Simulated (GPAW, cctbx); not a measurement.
# SiC: what bonding does to one electron reflection, worked out

SiC, F-43m (no. 216), a = 4.3890 Å, b = 4.3890 Å, c = 4.3890 Å, α = 90.00°, β = 90.00°, γ = 90.00°.

| atom | mult. | x | y | z |
| --- | --- | --- | --- | --- |
| Si1 | 4 | 0 | 0 | 0 |
| C1 | 4 | 1/4 | 3/4 | 3/4 |

The structure was built from the zinc-blende structure type, with a starting volume within about 10 % of a database entry's, and then relaxed; it need not be the stable form.

A DFT run (GPAW, PBE, 550 eV, 7×7×7 k-points, Fermi–Dirac width 0.05 eV) gives the static X-ray structure factor of 020 as 22.992 e for the conventional cell; superposed free atoms give 23.982 e. **Problem.** Find the Fourier component V of the crystal potential and the two-beam extinction distance at 120 kV in both cases.

## Step 1: Geometry

The cell volume is Ω = 84.55 Å³ and d(020) = 2.1945 Å, so g = 1/d = 0.4557 Å⁻¹.

## Step 2: The nuclei

Electrons feel nuclei as well as electrons, so the nuclear charges are summed with the same phases.

Phase sums Σ exp(2πi h·x), turned so that the total is real and positive: Si +4.000, C -4.000. Then F_Z = 14 × (+4.000) + 6 × (-4.000) = 32.00 e. The electron term has the same sign for this reflection.

## Step 3: Mott–Bethe

Poisson's equation, term by term, gives V = (e/4πε₀)(F_Z − F)/(πΩg²), with e/4πε₀ = 14.3996 V Å.

The prefactor is 14.3996 × 2.1945²/(π × 84.55) = 0.26108 V per electron. Free atoms: (32.00 − 23.982) × 0.26108 = 2.093 V. Crystal: (32.00 − 22.992) × 0.26108 = 2.352 V. F changes by -4.13 % and V by +12.3 %: the same 0.99 e is measured against F_Z − F = 8.0 e in place of F = 24.0 e.

## Step 4: Extinction distance

In the two-beam case ξ = 1/(λU) with U = 2γm₀eV/h², that is ξ = 150.41 V Å²/(γλV).

At 120 kV, λ = 0.03349 Å and γ = 1.2348. Free atoms: ξ = 1737 Å. Crystal: ξ = 1546 Å. The thickness fringes go as sin²(πt/ξ), so the two patterns slip by a quarter of a period when t|1/ξ₁ − 1/ξ₀| = 1/4, at t ≈ 352 nm. Thermal motion, absorption and many-beam coupling, left out here, change a real pattern.

## Step 5: Answer

V(020) is 2.35 V against 2.09 V, and ξ is 1546 against 1737 Å. Limits: static atoms, two beams.

What the underlying runs cost (SiC), on shared hosts:

| program | run | level | atoms | k-mesh | cutoff | hardware | wall time |
| --- | --- | --- | --- | --- | --- | --- | --- |
| GPAW | relaxation | PBE | 2 | 6×6×6 | 670 eV | 4 MPI ranks of Intel Xeon Platinum 8488C (Sapphire Rapids) | 7.9 s |
| GPAW | SCF and density | PBE | 2 | 7×7×7 | 550 eV | 4 MPI ranks of Intel Xeon Platinum 8488C (Sapphire Rapids) | 5.2 s |
| cctbx | structure factors | – | – | – | – | 1 thread of Intel Xeon Platinum 8488C (Sapphire Rapids) | 0.27 s |

Each time is that of one step. Some steps read the files of earlier runs, which need not all be listed here.
